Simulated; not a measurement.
# Random zinc-blende (B, In, Al)As solid solution (64 atoms): cheaper and dearer calculations compared

Aim: see how far forces, energy, pressure and gap of random zinc-blende (B, In, Al)As solid solution (64 atoms) move when the settings change, and what each change costs. A setting counts as converged where the r.m.s. difference of forces stays under 1 % of the r.m.s. force.

Main program and level: unnamed code; Kohn-Sham DFT, PBE, PAW (set soft_2), plane waves.

**1. The starting structure**

The cell holds 64 atoms: 10 B, 32 As, 11 Al and 11 In. Its edges and angles: a = 10.998 Å, b = 10.998 Å, c = 10.998 Å, α = 90.0°, β = 90.0°, γ = 90.0°. It derives from BAs and InAs and AlAs. Zinc-blende lattice (a = 5.499 Å, the mean of the end members), 2 x 2 x 2 cells, metal sites filled at random with 10 B, 11 In, 11 Al; every coordinate displaced by a Gaussian of 0.05 Å.

Limits known from the start: The host structure and its lattice constant were typed by rule, without a check against the phase diagram. Only the Γ point is sampled in the main run, in a cell whose shortest periodic width is 11 Å.

**2. Plane-wave single point**

The first run fixes the reference, at a cutoff of 420 eV.

input.yaml reads:

```yaml
crystal:
  lattice:
    - [10.998, 0.0, 0.0]
    - [0.0, 10.998, 0.0]
    - [0.0, 0.0, 10.998]
  atoms:
    - { symbol: B, position: [0.99977, 0.00059, 0.99581] }
    - { symbol: As, position: [0.12594, 0.12215, 0.1321] }
    - { symbol: Al, position: [0.99972, 0.24938, 0.24769] }
    - { symbol: As, position: [0.13371, 0.37042, 0.3658] }
    - { symbol: B, position: [0.24871, 0.002, 0.2539] }
    - { symbol: As, position: [0.36388, 0.12667, 0.3711] }
    - { symbol: B, position: [0.25164, 0.25167, 0.99629] }
    - { symbol: As, position: [0.37584, 0.37345, 0.13057] }
    - { symbol: Al, position: [0.00296, 0.00305, 0.49314] }
    - { symbol: As, position: [0.11875, 0.12495, 0.62451] }
    - { symbol: B, position: [0.99943, 0.25143, 0.75251] }
    - { symbol: As, position: [0.12676, 0.36697, 0.8726] }
    - { symbol: In, position: [0.25864, 0.99819, 0.75283] }
    - { symbol: As, position: [0.37143, 0.12814, 0.86771] }
    - { symbol: Al, position: [0.25044, 0.26137, 0.50211] }
    - { symbol: As, position: [0.37685, 0.37616, 0.6221] }
    - { symbol: In, position: [0.9977, 0.50065, 0.99962] }
    - { symbol: As, position: [0.13118, 0.62521, 0.13286] }
    - { symbol: In, position: [0.99507, 0.75758, 0.24519] }
    - { symbol: As, position: [0.12759, 0.87618, 0.37571] }
    - { symbol: B, position: [0.24798, 0.50288, 0.24894] }
    - { symbol: As, position: [0.37447, 0.62234, 0.37168] }
    - { symbol: Al, position: [0.24835, 0.74922, 0.00436] }
    - { symbol: As, position: [0.37797, 0.87414, 0.12352] }
    - { symbol: In, position: [0.98822, 0.49364, 0.50522] }
    - { symbol: As, position: [0.12965, 0.62296, 0.62443] }
    - { symbol: Al, position: [0.00128, 0.7422, 0.75048] }
    - { symbol: As, position: [0.12819, 0.87878, 0.87723] }
    - { symbol: Al, position: [0.25184, 0.49871, 0.74574] }
    - { symbol: As, position: [0.37152, 0.61724, 0.87104] }
    - { symbol: In, position: [0.25737, 0.75085, 0.5042] }
    - { symbol: As, position: [0.37653, 0.87372, 0.62754] }
    - { symbol: B, position: [0.51279, 0.99343, 0.99641] }
    - { symbol: As, position: [0.62647, 0.12715, 0.12697] }
    - { symbol: B, position: [0.5014, 0.24366, 0.24987] }
    - { symbol: As, position: [0.62579, 0.37597, 0.37021] }
    - { symbol: B, position: [0.74402, 0.99074, 0.24445] }
    - { symbol: As, position: [0.8724, 0.12017, 0.38118] }
    - { symbol: B, position: [0.75279, 0.2468, 0.00885] }
    - { symbol: As, position: [0.87691, 0.37679, 0.12643] }
    - { symbol: B, position: [0.4968, 0.99318, 0.49656] }
    - { symbol: As, position: [0.63054, 0.12911, 0.623] }
    - { symbol: In, position: [0.50491, 0.24224, 0.7531] }
    - { symbol: As, position: [0.62773, 0.37358, 0.87003] }
    - { symbol: Al, position: [0.75609, 0.99856, 0.7517] }
    - { symbol: As, position: [0.87047, 0.11975, 0.87888] }
    - { symbol: In, position: [0.74782, 0.25561, 0.49711] }
    - { symbol: As, position: [0.8804, 0.37567, 0.62651] }
    - { symbol: In, position: [0.49835, 0.50587, 1.0e-05] }
    - { symbol: As, position: [0.63012, 0.6305, 0.12355] }
    - { symbol: In, position: [0.49314, 0.75024, 0.25217] }
    - { symbol: As, position: [0.62302, 0.86578, 0.37299] }
    - { symbol: Al, position: [0.74842, 0.50434, 0.25801] }
    - { symbol: As, position: [0.87119, 0.62305, 0.37522] }
    - { symbol: In, position: [0.74426, 0.75515, 0.99441] }
    - { symbol: As, position: [0.87229, 0.87145, 0.13029] }
    - { symbol: In, position: [0.50251, 0.50023, 0.49823] }
    - { symbol: As, position: [0.63045, 0.62334, 0.62692] }
    - { symbol: Al, position: [0.49745, 0.74526, 0.75235] }
    - { symbol: As, position: [0.62936, 0.87878, 0.87342] }
    - { symbol: Al, position: [0.74972, 0.50332, 0.75015] }
    - { symbol: As, position: [0.8737, 0.62733, 0.87389] }
    - { symbol: Al, position: [0.74771, 0.75161, 0.50447] }
    - { symbol: As, position: [0.87172, 0.87191, 0.62479] }
kpoints:
  mp_grid: { grid: [1, 1, 1] }
hamiltonian:
  xc: pbe
scf:
  occupations: { method: gaussian, width: 0.05 }
output:
  forces: true
  stress: true
  populations: true
  dos:
    method: { smearing: { sigma: 0.15 } }
    de: 0.1
    projected: { site_lists: { Al: [Al], As: [As], B: [B], In: [In] } }
  eigenvalues: true
  write_density: true
  write_potential: true
  volumetric_format: npy
```

The run is started by

```
$ dft run input.yaml --threads 4 --pin off --max-ram 8192MiB --backend cpu --events-out ev --progress --plain --runs-dir out
```

Numbers of over 12 decimals in the logs are rounded to 6 here.

The log of the run:

```text
Engine: dft, x86_64-unknown-linux-gnu
Pseudopotentials: kind: paw
Pseudopotential: B, paw, valence charge 3, recommended cutoff 420 eV (normal), B.paw
Pseudopotential: As, paw, valence charge 15, recommended cutoff 420 eV (normal), As.paw
Pseudopotential: Al, paw, valence charge 3, recommended cutoff 420 eV (normal), Al.paw
Pseudopotential: In, paw, valence charge 13, recommended cutoff 420 eV (normal), In.paw
[... 5 lines on functional and potentials left out ...]
Crystal: 64 atoms, lattice volume = 1330.274 Å³
Basis set: ecut = 420 eV, 25821 PW (Γ), exchange–correlation on 150×150×150 points (8 copies of the dense FFT grid, shifted against one another)
Bands: 412, of which v1, the nominal top of the filled ones, is band 343 counted from 1 (342 counted from 0)
Symmetry: 1 space group operations
Space group: P1 (ITA 1), of the structure as read, at distance tolerance 1.1e-4 Å
k-points: 1
[... 9 lines on functional and potentials left out ...]
Initial density: superposition of atomic densities (neutral atoms: chi_scale 0, normalization atom), corrected by the library's trained network
Initial wavefunctions: pseudopotential atomic-orbital guess
Functional: x = pbe(κ = 0.804, μ = 0.219515), c = pbe(β = 0.066725)
SCF iter   1: F=—  HF=-224420.403300 eV  |F-HF|=—  |Δ(HF+E_count)|=         —  Δρ=2.25e-3  dr2=1.47e-1  ethr=1.77e-3  ⟨swp⟩=6.0  Hψ=1593  notcnv=0  defer=35
preconditioner: auto → Resta (q_TF=auto, 2.443 Å⁻¹)  ε∞=3.8  [insulator: Δε(μ)=0.806 eV  Ē_g=11.622 eV  σ=0.050 eV  W_gap=1.00  n_scr=340 (ndim 8)  ℏωp=19.5 eV  f_vac=0.021  D(μ)=0.00/eV (n_scr^D=0)  ε∞_Penn≈3.8]
SCF iter   2: F=—  HF=-224420.369129 eV  |F-HF|=—  |Δ(HF+E_count)|=   3.42e-2  Δρ=1.22e-3  dr2=2.53e-2  ethr=2.14e-5  ⟨swp⟩=2.0  Hψ=812  notcnv=0  defer=42
SCF iter   3: F=—  HF=-224420.367522 eV  |F-HF|=—  |Δ(HF+E_count)|=   1.61e-3  Δρ=4.81e-4  dr2=5.44e-3  ethr=3.69e-6  ⟨swp⟩=2.0  Hψ=689  notcnv=0  defer=42
SCF iter   4: F=—  HF=-224420.367391 eV  |F-HF|=—  |Δ(HF+E_count)|=   1.31e-4  Δρ=1.56e-4  dr2=4.43e-4  ethr=7.93e-7  ⟨swp⟩=2.0  Hψ=689  notcnv=0  defer=42
SCF iter   5: F=—  HF=-224420.367726 eV  |F-HF|=—  |Δ(HF+E_count)|=   3.35e-4  Δρ=5.26e-5  dr2=5.48e-5  ethr=6.45e-8  ⟨swp⟩=2.0  Hψ=680  notcnv=0  defer=42
SCF iter   6: F=—  HF=-224420.367120 eV  |F-HF|=—  |Δ(HF+E_count)|=   6.06e-4  Δρ=2.14e-5  dr2=1.37e-5  ethr=7.99e-9  ⟨swp⟩=2.0  Hψ=755  notcnv=0  defer=52
SCF iter   7: F=—  HF=-224420.367127 eV  |F-HF|=—  |Δ(HF+E_count)|=   6.30e-6  Δρ=7.44e-6  dr2=1.05e-6  ethr=2.00e-9  ⟨swp⟩=2.0  Hψ=694  notcnv=0  defer=52
SCF iter   8: F=-224420.367128 eV  HF=-224420.367128 eV  |F-HF|=2.43e-8  |Δ(HF+E_count)|=   1.10e-6  Δρ=2.04e-6  dr2=7.92e-8  ethr=1.46e-11  ⟨swp⟩=14.0  Hψ=3546  notcnv=0
SCF 1 converged in 8 iterations: F = -224420.367128 eV  dr2 = 7.92e-8
  greatest PAW one-centre occupation: 0.999 electrons in one spin orbital (limit 2), on the As atom at site 55 (counted from 0), in its partial waves of l = 2
SCF converged after 8 iterations
Free energy (F): -224420.367128 eV
Harris-Foulkes:  -224420.367128 eV  (|F-HF|=2.43e-8)
Internal energy: -224420.367128 eV  (E = F + TS)
E sigma→0 (E₀):  -224420.367128 eV
Fermi energy:    9.025788 eV
--- Per-component energies (eV) ---
  E_band       = -8354.189900
  E_kinetic    = 6754.517640
  E_local      = -79984.191040  (includes V_loc(G=0)·N_el)
  E_nonlocal   = -17169.491036
  E_hartree    = 41204.375038
  E_xc         = -5677.109225
  E_vxc        = -4351.711468  (∫ρ·V_xc dr)
  E_paw        = -110379.440641  (= ΣΔE_a)
  E_vpaw       = 3987.959719  (= ΣTr[D̂ρ^β])
  E_aug_tail   = 0.000481  (compensation charges beyond the density's cutoff)
  E_ewald      = -59169.028344
  E_smearing   = -0.000000  (= −TS)
  E_closure    = -0.000000  (closes the sum)
  Σ components = -224420.367128   (vs F -224420.367128, Δ=0.00e0)
--- Forces (eV/Å), atoms counted from 1 ---
  atom   1  B      0.18273654     0.08726049     0.56309714
  atom   2  As     1.44614864    -1.46037191    -2.17860519
  atom   3  Al    -0.47926590    -0.48557071     0.53618203
  atom   4  As     0.69955270     1.93433743    -1.50029575
  atom   5  B     -0.06601567     0.07757148    -0.41096393
  atom   6  As     2.06010541    -1.67556599    -0.92057448
  atom   7  B     -0.06934736    -0.43076444     0.34414867
  atom   8  As    -2.00121150    -1.91686390     1.44893144
  atom   9  Al    -0.33525983    -0.66892367     0.89683145
  atom  10  As    -1.09680387     2.41522826     0.72339406
  atom  11  B      0.16734163    -0.39604376    -0.05062778
  atom  12  As     0.70540348    -2.58841610    -0.71956025
  atom  13  In    -2.17380751     0.24476457    -1.15559580
  atom  14  As     0.39052425     0.66471318     6.86317368
[...]
atom  63  Al     0.30087192    -0.20757898    -0.48333228
  atom  64  As     1.30631327     0.20151403     0.02423378
  max |Σ_I F_I| component: 2.78e-5 eV/Å
--- Stress (GPa, compression-positive) ---
       11.089840       0.889049       0.749671
        0.889049      10.842410      -1.261938
        0.749675      -1.261939      11.107542
  P = ⅓ Tr σ = 11.0133 GPa (110.133 kbar)
--- Band table (eV) ---
  k-point 0: bands = ["-27.0962", "-27.0944", "-27.0943", "-27.0919", [... 396 levels ...], "13.3345", "13.4031", "13.4089", "13.4396", "13.4708", "13.5703", "13.5817", "13.6227", "13.7079", "13.7900", "13.8294", "13.8845"]
--- Löwdin populations: 64 sites ---
  site symbol       q [e]
     0      B      3.3044
     1     As     14.8326
     2     Al      2.5931
[...]
63     As     15.3996
  spilling = 0.002259 (of n_electrons = 686.000000)
```

Elapsed: 9.5 s, on 4 threads of AMD EPYC 9R45, shared host; peak memory 1.9 GiB; 35 s of CPU time.

The column dr2 measures how far the density is from self-consistency, as an energy; F and HF (Harris–Foulkes) agree once it is small.

The run gave:

| Item | Value |
| --- | --- |
| free energy | -224420.3671 eV |
| free energy per atom | -3506.5682 eV/atom |
| SCF cycles | 8 |
| pressure | 11.01 GPa |
| r.m.s. force component | 1.71 eV/Å |
| longest force | 6.97 eV/Å |
| Fermi energy | 9.026 eV |
| gap (highest filled to lowest empty level) | 0.7886 eV |
| spilling of the projection | 0.002259 |

The r.m.s. force component of 1.7 eV/Å and the pressure of 11 GPa set the scale for the differences below.

**3. Functional PBEsol**

PBEsol restores the gradient expansion of exchange for slowly varying densities and usually gives shorter bonds in solids than PBE.

This step: Kohn-Sham DFT, PBEsol, PAW (set soft_2), plane waves.

input.yaml, the sections that differ from step 2:

```yaml
hamiltonian:
  xc: pbesol
output:
  forces: true
  stress: true
  populations: true
  dos:
    method: { smearing: { sigma: 0.08 } }
    de: 0.1
    projected: { site_lists: { Al: [Al], As: [As], B: [B], In: [In] } }
  eigenvalues: true
# crystal, kpoints, scf: as in step 2
```

The log of the run:

```text
[...]
Crystal: 64 atoms, lattice volume = 1330.274 Å³
Basis set: ecut = 420 eV, 25821 PW (Γ), exchange–correlation on 150×150×150 points (8 copies of the dense FFT grid, shifted against one another)
Bands: 412, of which v1, the nominal top of the filled ones, is band 343 counted from 1 (342 counted from 0)
Symmetry: 1 space group operations
[...]
k-points: 1
[...]
SCF iter   1: F=—  HF=-222069.256031 eV  |F-HF|=—  |Δ(HF+E_count)|=         —  Δρ=3.78e-3  dr2=4.37e-1  ethr=1.77e-3  ⟨swp⟩=6.0  Hψ=1594  notcnv=0  defer=35
[...]
SCF iter   8: F=—  HF=-222069.133795 eV  |F-HF|=—  |Δ(HF+E_count)|=   5.41e-7  Δρ=2.65e-6  dr2=2.14e-7  ethr=1.98e-10  ⟨swp⟩=2.0  Hψ=689  notcnv=0  defer=61
SCF iter   9: F=-222069.133795 eV  HF=-222069.133795 eV  |F-HF|=7.57e-9  |Δ(HF+E_count)|=   3.00e-8  Δρ=8.78e-7  dr2=1.39e-8  ethr=1.46e-11  ⟨swp⟩=12.0  Hψ=2427  notcnv=0
SCF 1 converged in 9 iterations: F = -222069.133795 eV  dr2 = 1.39e-8
[...]
SCF converged after 9 iterations
Free energy (F): -222069.133795 eV
[...]
Internal energy: -222069.133795 eV  (E = F + TS)
E sigma→0 (E₀):  -222069.133795 eV
Fermi energy:    8.891003 eV
[...]
Σ components = -222069.133795   (vs F -222069.133795, Δ=0.00e0)
--- Forces (eV/Å), atoms counted from 1 ---
  atom   1  B      0.17884164     0.08278646     0.54993062
  atom   2  As     1.43667501    -1.44344331    -2.12199051
  atom   3  Al    -0.46538218    -0.47107200     0.52234328
  atom   4  As     0.66428408     1.94677754    -1.44808150
[...]
atom  64  As     1.26410205     0.18576284     0.03131054
  max |Σ_I F_I| component: 6.69e-6 eV/Å
--- Stress (GPa, compression-positive) ---
        8.037658       0.870296       0.728786
        0.870296       7.818496      -1.223998
        0.728789      -1.223999       8.058356
  P = ⅓ Tr σ = 7.9715 GPa (79.715 kbar)
--- Band table (eV) ---
[...]
--- Löwdin populations: 64 sites ---
  site symbol       q [e]
     0      B      3.2891
     1     As     14.8457
     2     Al      2.5968
[...]
63     As     15.3958
  spilling = 0.002189 (of n_electrons = 686.000000)
```

The job ended after 8.9 s (4 threads; peak memory 1.9 GiB).

Forces differ from the reference by 72 meV/Å r.m.s., 4.2 % of their size; the pressure by -3.0 GPa and the gap by -0.046 eV.

**4. Accuracy high**

The program's preset is set to high. The cutoff stays at 420 eV, so this doesn't test the plane-wave basis.

This step: Kohn-Sham DFT, PBE, PAW (set soft_2), plane waves.

Edit input.yaml of step 3 so:

```diff
@@ -10,3 +10,3 @@
 hamiltonian:
-  xc: pbesol
+  xc: pbe
 scf:
@@ -16,3 +16,3 @@
   stress: true
-  populations: true
+  populations: intrinsic
   dos:
@@ -22 +22,2 @@
   eigenvalues: true
+accuracy: high
```

The log of the run:

```text
[...]
Crystal: 64 atoms, lattice volume = 1330.274 Å³
Basis set: ecut = 420 eV, 25821 PW (Γ), exchange–correlation on 180×180×180 points (8 copies of the dense FFT grid, shifted against one another)
Bands: 412, of which v1, the nominal top of the filled ones, is band 343 counted from 1 (342 counted from 0)
Symmetry: 1 space group operations
[...]
k-points: 1
[...]
SCF iter   1: F=—  HF=-224420.403318 eV  |F-HF|=—  |Δ(HF+E_count)|=         —  Δρ=2.25e-3  dr2=1.47e-1  ethr=1.77e-3  ⟨swp⟩=6.0  Hψ=1593  notcnv=0  defer=35
[...]
SCF iter  10: F=—  HF=-224420.367128 eV  |F-HF|=—  |Δ(HF+E_count)|=   6.14e-9  Δρ=3.13e-7  dr2=2.45e-9  ethr=2.28e-12  ⟨swp⟩=2.0  Hψ=683  notcnv=0
SCF iter  11: F=-224420.367128 eV  HF=-224420.367128 eV  |F-HF|=1.75e-10  |Δ(HF+E_count)|=   1.19e-9  Δρ=1.03e-7  dr2=2.09e-10  ethr=1.00e-12  ⟨swp⟩=4.0  Hψ=1434  notcnv=0
SCF 1 converged in 11 iterations: F = -224420.367128 eV  dr2 = 2.09e-10
[...]
SCF converged after 11 iterations
Free energy (F): -224420.367128 eV
[...]
Internal energy: -224420.367128 eV  (E = F + TS)
E sigma→0 (E₀):  -224420.367128 eV
Fermi energy:    9.025800 eV
[...]
Σ components = -224420.367128   (vs F -224420.367128, Δ=0.00e0)
--- Forces (eV/Å), atoms counted from 1 ---
  atom   1  B      0.18273274     0.08725813     0.56309122
  atom   2  As     1.44615960    -1.46038223    -2.17860678
  atom   3  Al    -0.47927411    -0.48556118     0.53617021
  atom   4  As     0.69955948     1.93435209    -1.50029862
[...]
atom  64  As     1.30632424     0.20151104     0.02422670
  max |Σ_I F_I| component: 8.09e-7 eV/Å
--- Stress (GPa, compression-positive) ---
       11.089809       0.889049       0.749674
        0.889049      10.842376      -1.261936
        0.749678      -1.261937      11.107510
  P = ⅓ Tr σ = 11.0132 GPa (110.132 kbar)
--- Band table (eV) ---
[...]
--- intrinsic populations: 64 sites ---
  site symbol       q [e]
     0      B      3.3187
     1     As     14.8530
     2     Al      2.6187
[...]
63     As     15.4283
  spilling = 0.000000 (of n_electrons = 686.000000)
```

Run time: 11 s. Hardware: 4 threads; peak memory 2.1 GiB.

Forces differ from the reference by 0.01 meV/Å r.m.s., 6.0e-4 % of their size, well within a tolerance of 1 %.

**5. Own harder PAW set (900 eV)**

Another set of potentials is tried, to see how much of the result hangs on them. The valence count goes from 686 to 862 electrons, so the frozen core changes too. Besides, the cutoff goes from 420 to 900 eV.

This step: Kohn-Sham DFT, PBE, PAW (dft set), plane waves.

input.yaml, the sections that differ from step 4:

```yaml
hamiltonian:
  xc: pbe
  pseudopotentials: { kind: paw, source: dft }
output:
  forces: true
  stress: true
  populations: true
  dos:
    method: { smearing: { sigma: 0.15 } }
    de: 0.1
    projected: { site_lists: { Al: [Al], As: [As], B: [B], In: [In] } }
  eigenvalues: true
# crystal, kpoints, scf: as in step 4
# accuracy: removed
```

The log of the run:

```text
[...]
Crystal: 64 atoms, lattice volume = 1330.274 Å³
Basis set: ecut = 900 eV, 81313 PW (Γ), exchange–correlation on 216×216×216 points (8 copies of the dense FFT grid, shifted against one another)
Bands: 518, of which v1, the nominal top of the filled ones, is band 431 counted from 1 (430 counted from 0)
Symmetry: 1 space group operations
[...]
k-points: 1
[...]
SCF iter   1: F=—  HF=-282326.543780 eV  |F-HF|=—  |Δ(HF+E_count)|=         —  Δρ=4.93e-2  dr2=5.73e1  ethr=3.10e-3  ⟨swp⟩=7.0  Hψ=2024  notcnv=0  defer=46
[...]
SCF iter  10: F=—  HF=-282314.345264 eV  |F-HF|=—  |Δ(HF+E_count)|=   6.45e-6  Δρ=4.67e-6  dr2=4.25e-7  ethr=2.75e-10  ⟨swp⟩=2.0  Hψ=783  notcnv=0  defer=78
SCF iter  11: F=-282314.345265 eV  HF=-282314.345264 eV  |F-HF|=8.34e-8  |Δ(HF+E_count)|=   4.67e-7  Δρ=1.87e-6  dr2=7.28e-8  ethr=1.16e-11  ⟨swp⟩=14.0  Hψ=2921  notcnv=0
SCF 1 converged in 11 iterations: F = -282314.345265 eV  dr2 = 7.28e-8
[...]
SCF converged after 11 iterations
Free energy (F): -282314.345265 eV
[...]
Internal energy: -282314.345265 eV  (E = F + TS)
E sigma→0 (E₀):  -282314.345265 eV
Fermi energy:    9.686833 eV
[...]
Σ components = -282314.345265   (vs F -282314.345265, Δ=0.00e0)
--- Forces (eV/Å), atoms counted from 1 ---
  atom   1  B      0.18256261     0.08745328     0.56268907
  atom   2  As     1.44403381    -1.45861751    -2.17766173
  atom   3  Al    -0.47792350    -0.48498926     0.53568480
  atom   4  As     0.70099062     1.92999076    -1.50082811
[...]
atom  64  As     1.30482123     0.20214824     0.02398666
  max |Σ_I F_I| component: 3.10e-5 eV/Å
--- Stress (GPa, compression-positive) ---
       11.066240       0.888104       0.748655
        0.888104      10.817684      -1.259572
        0.748655      -1.259572      11.083432
  P = ⅓ Tr σ = 10.9891 GPa (109.891 kbar)
--- Band table (eV) ---
[...]
--- Löwdin populations: 64 sites ---
  site symbol       q [e]
     0      B      3.3052
     1     As     14.8099
     2     Al     10.6727
[...]
63     As     15.3225
  spilling = 0.001698 (of n_electrons = 862.000000)
```

Run time: 31 s. Hardware: 4 threads; peak memory 5.4 GiB; 1.9 min of CPU time.

Keys that differ from the reference: hamiltonian.pseudopotentials.kind = "paw" and hamiltonian.pseudopotentials.source = "dft".

Forces differ from the reference by 1.9 meV/Å r.m.s., 0.11 % of their size; the pressure by -0.024 GPa. It took 31 s and 11 cycles; the reference's time can't be set against it, since the two runs asked for unlike analyses.

(Continued in part 2 of 3.)

[Logs are printed without paths, hosts, clocks, repeated set-up lines and the standing remarks that a program may print on its own settings, such as how far it seeks lower states.]

[Hosts, paths, dates, database ids (printed as entryN), source tags and the programs' standing remarks are cut or masked in the printed files.]
